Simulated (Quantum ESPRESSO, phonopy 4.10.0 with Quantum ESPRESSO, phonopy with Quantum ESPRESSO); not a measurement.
# WS2, 1 layer: phonons by finite displacements, part 2 of 2

How does WS2, 1 layer vibrate?

Quantum ESPRESSO 7.5; DFT PBEsol+D3, plane waves, GBRV ultrasoft pseudopotentials (first level; the others are named where they enter).

So far. Step 4 (Force constants by phonopy, Quantum ESPRESSO PBEsol+D3 …): The lowest mode on the 3×3×1 mesh, acoustic ones at Γ apart, lies at 109 cm⁻¹.

## 7. Force constants by phonopy, Quantum ESPRESSO LDA (own cell)

Level of this step: DFT LDA, scalar-relativistic, plane waves, JTH PAW pseudopotentials (phonopy 4.10.0 with Quantum ESPRESSO).

phonons.py

```python
import numpy as np
import phonopy

ph = phonopy.load('phonopy_disp.yaml', produce_fc=False, is_nac=False)
f = np.load('forces.npy')
ph.forces = f - f.mean(axis=1, keepdims=True)
ph.produce_force_constants()
ph.symmetrize_force_constants()
ph.run_mesh([3, 3, 1], is_gamma_center=True)
for q, w, x in zip(ph.mesh.qpoints, ph.mesh.weights, ph.mesh.frequencies):
    print('q', np.round(q, 4), 'weight', w, 'THz', np.round(x, 3))
ph.run_mesh([15, 15, 1], is_gamma_center=True)
ph.run_thermal_properties(temperatures=[100, 300], cutoff_frequency=0.05)
for t, F, S, C in zip(*ph.thermal_properties.thermal_properties):
    print(f'T {t:.0f} K  F {F:.3f} kJ/mol  S {S:.3f} J/K/mol  Cv {C:.3f} J/K/mol')
```

Command:

```console
python phonons.py
```

Log:

```text
q [0. 0. 0.] weight 1 THz [-0.    -0.     0.     8.989  8.989 10.827 10.827 12.636 13.286]
q [0.3333 0.     0.    ] weight 6 THz [ 3.29   3.523  5.02   9.604 10.522 10.56  10.913 11.45  12.391]
q [0.3333 0.3333 0.    ] weight 2 THz [ 4.351  4.426  5.56  10.277 10.61  10.702 10.873 11.025 11.94 ]
T 100 K  F 14.718 kJ/mol  S 16.808 J/K/mol  Cv 26.285 J/K/mol
T 300 K  F 6.052 kJ/mol  S 67.514 J/K/mol  Cv 62.924 J/K/mol
```

Worked out from the results:

```
mean frequency                                                     : 284.9 cm⁻¹
highest optical zone-centre mode (no LO-TO term)                   : 443.2 cm⁻¹
lowest optical zone-centre mode                                    : 299.9 cm⁻¹
lowest mode on the q mesh (acoustic ones at the zone centre apart) : 109.8 cm⁻¹
zero-point energy per atom                                         : 52.97 meV
heat capacity at 300 K                                             : 21.01 J/(mol atoms K)
vibrational entropy at 300 K                                       : 22.66 J/(mol atoms K)
```

No LO-TO term; unit eigenvectors of the mass-weighted matrix. Modes at Γ, with each element's share of the kinetic energy:

| mode | frequency (cm⁻¹) | W % | S % |
| --- | --- | --- | --- |
| 1 | 0.0 | 74 | 26 |
| 2 | 0.0 | 74 | 26 |
| 3 | 0.0 | 74 | 26 |
| 4 | 299.9 | 0 | 100 |
| 5 | 299.9 | 0 | 100 |
| 6 | 361.1 | 26 | 74 |
| 7 | 361.1 | 26 | 74 |
| 8 | 421.5 | 0 | 100 |
| 9 | 443.2 | 26 | 74 |

Frequencies (cm⁻¹) at each irreducible wavevector; negative means imaginary. Frequencies by wavevector:

| q (fractions) | star | mode 1 | mode 2 | mode 3 | mode 4 | mode 5 | mode 6 | mode 7 | mode 8 | mode 9 |
| --- | --- | --- | --- | --- | --- | --- | --- | --- | --- | --- |
| 0 0 0 | 1 | 0 | 0 | 0 | 299.9 | 299.9 | 361.1 | 361.1 | 421.5 | 443.2 |
| 0.3333 0 0 | 6 | 109.8 | 117.5 | 167.5 | 320.4 | 351 | 352.2 | 364 | 381.9 | 413.3 |
| 0.3333 0.3333 0 | 2 | 145.1 | 147.6 | 185.5 | 342.8 | 353.9 | 357 | 362.7 | 367.8 | 398.3 |

Phonopy, no LO-TO term. Phonon branches along the path, in cm⁻¹:

| point | branch 1 | branch 2 | branch 3 | branch 4 | branch 5 | branch 6 | branch 7 | branch 8 | branch 9 |
| --- | --- | --- | --- | --- | --- | --- | --- | --- | --- |
| Γ | 0 | 0 | 0 | 300 | 300 | 361 | 361 | 422 | 443 |
| halfway | 79 | 96 | 144 | 313 | 338 | 355 | 360 | 403 | 417 |
| M | 136 | 141 | 181 | 328 | 347 | 350 | 371 | 375 | 408 |
| halfway | 144 | 144 | 179 | 340 | 347 | 351 | 369 | 371 | 403 |
| K | 145 | 148 | 186 | 343 | 354 | 357 | 363 | 368 | 398 |
| halfway | 93 | 112 | 154 | 320 | 344 | 356 | 359 | 392 | 415 |
| Γ | 0 | 0 | 0 | 300 | 300 | 361 | 361 | 422 | 443 |

The phonon branches as a text plot (rows in cm⁻¹):

```
    434 |******                                           *******
    416 |************************               *****************
    397 |         ****           ***************    ****
    379 |             ***************           ****
    360 |********************      ******************************
    342 |         ****  ********************************
    323 |      ***  *************                 ****  ****
    305 |***********                                  ***********
    286 |
    268 |
    249 |
    231 |
    212 |
    194 |                               **
    175 |             ******************  ********
    157 |           **                            ****
    138 |         **     *************************    **
    120 |        *    ***                       ******  **
    102 |      ** ******                          ******  **
     83 |    **  ***                                  ****
     65 |   *  ***                                      ******
     46 |    ****                                         ****
     28 | *****                                             ****
      9 |***                                                  ***
         Γ                   M           K                      Γ
```

The phonon density of states has structure finer than the step of the table below, so its rows give means over 20 cm⁻¹, whole bins alone (the curve runs from -10 to 466 cm⁻¹). Peaks (cm⁻¹: height): S 352.6: 0.131, 409.5: 0.0487; W 142.8: 0.0508, 178.8: 0.0349, 355.6: 0.0179.

Phonopy on the run's constants, 21x21x1 mesh, Gaussian sigma 3.4 cm-1. The phonon density of states by wavenumber; means over each step; values in 1/cm⁻¹/cell:

| wavenumber (cm⁻¹) | S | W |
| --- | --- | --- |
| 0 | 1.6e-4 | 4.7e-4 |
| 20 | 7.8e-4 | 0.00217 |
| 40 | 0.00145 | 0.00393 |
| 60 | 0.00212 | 0.00583 |
| 80 | 0.00270 | 0.00760 |
| 100 | 0.00360 | 0.0107 |
| 120 | 0.00547 | 0.0182 |
| 140 | 0.00884 | 0.0377 |
| 160 | 0.00195 | 0.0113 |
| 180 | 0.00382 | 0.0211 |
| 200 | 3.4e-5 | 1.5e-4 |
| 220 | 0 | 0 |
| 240 | 0 | 0 |
| 260 | 0 | 0 |
| 280 | 5.0e-6 | 0 |
| 300 | 0.0104 | 3.0e-5 |
| 320 | 0.0291 | 2.9e-4 |
| 340 | 0.0478 | 0.00346 |
| 360 | 0.0980 | 0.0139 |
| 380 | 0.0258 | 0.00525 |
| 400 | 0.0266 | 0.00403 |
| 420 | 0.0291 | 0.00319 |
| 440 | 0.00247 | 8.2e-4 |

Harmonic thermodynamic functions per atom, summed by phonopy over a mesh off the zone centre; melting is ignored. Thermodynamic functions:

| T (K) | F_vib (meV/atom) | S (J/mol-atom/K) | C_V (J/mol-atom/K) |
| --- | --- | --- | --- |
| 0 | 52.97 | 0 | 0 |
| 50 | 52.66 | 1.769 | 3.324 |
| 100 | 50.76 | 5.719 | 8.799 |
| 200 | 40.1 | 14.82 | 17.4 |
| 300 | 20.53 | 22.66 | 21.01 |
| 400 | -6.33 | 28.95 | 22.59 |
| 500 | -39.08 | 34.09 | 23.4 |
| 600 | -76.7 | 38.4 | 23.85 |
| 700 | -118.5 | 42.1 | 24.13 |
| 800 | -163.8 | 45.33 | 24.32 |
| 900 | -212.3 | 48.2 | 24.45 |
| 1000 | -263.6 | 50.78 | 24.54 |

The highest optical mode at Γ goes from 440.5 cm⁻¹ in the first level to 443.2 cm⁻¹, in a cell 0.7 % smaller, which alone would push it that way.

## 8. The two compared: Quantum ESPRESSO PBEsol+D3 GBRV ultrasoft 40 (own cell) and Quantum ESPRESSO LDA JTH PAW 40 (own cell)

Modes are matched by rank at each shared wavevector, so modes of unlike symmetry can be paired where their order differs.

Numbers from this step:

- root-mean-square difference: 3.31 cm⁻¹
- largest difference: 4.94 cm⁻¹
- root-mean-square difference on the path: 3.1 cm⁻¹
- largest difference on the path: 4.9 cm⁻¹

The 12 of 24 modes that differ most. Frequencies side by side:

| q (reciprocal lattice) | mode | Quantum ESPRESSO PBEsol+D3 GBRV ultrasoft 40 (own cell) (cm⁻¹) | Quantum ESPRESSO LDA JTH PAW 40 (own cell) (cm⁻¹) |
| --- | --- | --- | --- |
| 0 0 0 | 4 | 296.3 | 299.9 |
| 0 0 0 | 6 | 357.6 | 361.1 |
| 0 0 0 | 7 | 357.6 | 361.1 |
| 0 0 0 | 8 | 416.6 | 421.5 |
| 0.3333 0 0 | 4 | 316.8 | 320.4 |
| 0.3333 0 0 | 5 | 347.2 | 351 |
| 0.3333 0 0 | 7 | 360.1 | 364 |
| 0.3333 0 0 | 9 | 408.8 | 413.3 |
| 0.3333 0.3333 0 | 4 | 338.9 | 342.8 |
| 0.3333 0.3333 0 | 6 | 353.4 | 357 |
| 0.3333 0.3333 0 | 8 | 364.1 | 367.8 |
| 0.3333 0.3333 0 | 9 | 393.4 | 398.3 |

Lines: Quantum ESPRESSO PBEsol+D3 GBRV ultrasoft 40 (own cell). Phonon branches along the path, in cm⁻¹:

| point | branch 1 | branch 2 | branch 3 | branch 4 | branch 5 | branch 6 | branch 7 | branch 8 | branch 9 |
| --- | --- | --- | --- | --- | --- | --- | --- | --- | --- |
| Γ | 0 | 0 | 0 | 296 | 296 | 358 | 358 | 417 | 440 |
| halfway | 78 | 95 | 143 | 310 | 335 | 351 | 356 | 400 | 413 |
| M | 135 | 141 | 178 | 324 | 343 | 346 | 368 | 372 | 403 |
| halfway | 143 | 144 | 177 | 336 | 343 | 347 | 366 | 368 | 398 |
| K | 144 | 148 | 183 | 339 | 350 | 353 | 360 | 364 | 393 |
| halfway | 92 | 111 | 152 | 316 | 341 | 352 | 355 | 389 | 410 |
| Γ | 0 | 0 | 0 | 296 | 296 | 358 | 358 | 417 | 440 |

The same for Quantum ESPRESSO LDA JTH PAW 40 (own cell):

| point | branch 1 | branch 2 | branch 3 | branch 4 | branch 5 | branch 6 | branch 7 | branch 8 | branch 9 |
| --- | --- | --- | --- | --- | --- | --- | --- | --- | --- |
| Γ | 0 | 0 | 0 | 300 | 300 | 361 | 361 | 422 | 443 |
| M | 136 | 141 | 181 | 328 | 347 | 350 | 371 | 375 | 408 |
| K | 145 | 148 | 186 | 343 | 354 | 357 | 363 | 368 | 398 |
| Γ | 0 | 0 | 0 | 300 | 300 | 361 | 361 | 422 | 443 |

The first set of phonon branches as a text plot (rows in cm⁻¹):

```
    434 |******                                           *******
    416 |****************                         ***************
    397 |         ****   *************************  ****
    379 |             ************                **
    360 |********************************************************
    342 |         ************************************
    323 |      ***    ************              **********
    305 |*************                                ***********
    286 |
    268 |
    249 |
    231 |
    212 |
    194 |
    175 |               **************************
    157 |           ****                 *        ****
    138 |         **     *************************    **
    120 |        *    ***                       ******  **
    102 |      ** ******                          **  **  **
     83 |    **  ***                                **  **
     65 |   *  ***                                    **  ****
     46 |    ****                                       ******
     28 | *****                                             ****
      9 |***                                                  ***
         Γ                   M           K                      Γ
```

Differences on the mesh leave out the acoustic modes at Γ and count each listed wavevector once.

The largest difference on the solved modes is 4.9 cm⁻¹, 1.1 % of the first level's highest frequency, between 417 and 421 cm⁻¹ as paired by rank.

## 9. The ladder

Results and cost are set side by side.

No LO-TO term in any row. Ladder, by row:

| level | volume (Å³/atom) | highest (cm⁻¹) | mean (cm⁻¹) | softest on the mesh (cm⁻¹) | zero-point energy (eV/cell) | CPU time (s) | supercell |
| --- | --- | --- | --- | --- | --- | --- | --- |
| Quantum ESPRESSO PBEsol+D3 GBRV ultrasoft 40 (own cell) | 51.53 | 440.5 | 282 | 108.9 | 0.1573 | 14854 | 3x3x1 |
| Quantum ESPRESSO LDA JTH PAW 40 (own cell) | 51.17 | 443.2 | 284.9 | 109.8 | 0.1589 | 11297 | 3x3x1 |

The highest mode spans 440.5 to 443.2 cm⁻¹ over the rows.

## 10. Summary of results

| Property | Result |
| --- | --- |
| space group after relaxation | P-6m2 |
| highest optical zone-centre mode (no LO-TO term) (first level) | 440.5 cm⁻¹ |
| lowest mode on the q mesh (acoustic ones at the zone centre apart) (first level) | 108.9 cm⁻¹ |
| zero-point energy per atom (first level) | 52.4 meV |
| heat capacity at 300 K (first level) | 21.1 J/(mol atoms K) |
| highest frequency, Quantum ESPRESSO PBEsol+D3 GBRV ultrasoft 40 (own cell) | 440.5 cm⁻¹ |
| highest frequency, Quantum ESPRESSO LDA JTH PAW 40 (own cell) | 443.2 cm⁻¹ |

What this shows: Each in its own relaxed cell, Quantum ESPRESSO LDA JTH PAW 40 misses Quantum ESPRESSO PBEsol+D3 GBRV ultrasoft 40 by 0.75 % of its highest frequency (root mean square). With Quantum ESPRESSO PBEsol+D3, WS2 is stable on the wavevectors solved, and its spectrum reaches 440 cm⁻¹. Where modes are paired by rank, a crossing of modes can hide larger changes than these shares show. These are harmonic frequencies at zero temperature: anharmonic shifts and linewidths and thermal expansion are left out. Spin-orbit coupling is left out, which can matter for the heavy elements here. The sheet is repeated along c with vacuum between and no cut of the Coulomb interaction; the bending branch near Γ is rough. The cell holds a single layer. Volumes include the vacuum, so their changes are changes of area.

Measured cost of this study's runs, whether or not they are used above (Quantum ESPRESSO, WS2), all on 4 threads of Arm Neoverse N1, shared host:

| run | level | atoms | k-mesh | supercell | wall time |
| --- | --- | --- | --- | --- | --- |
| relax cell and atoms | PBEsol+D3 | 3 | 9×9×1 | – | 3.8 min |
| forces on displaced supercells | PBEsol+D3 | 3 in the unit cell | 3×3×1 | 3×3×1 | 58 min |
| forces on displaced supercells | LDA | 3 in the unit cell | 3×3×1 | 3×3×1 | 45 min |

[Host names and launcher messages were left out of these logs when they were recorded.]

[Logs are printed without paths, hosts, clocks, repeated set-up lines and the standing remarks that a program may print on its own settings, such as how far it seeks lower states.]

[Hosts, paths, dates, database ids (printed as entryN), source tags and the programs' standing remarks are cut or masked in the printed files.]
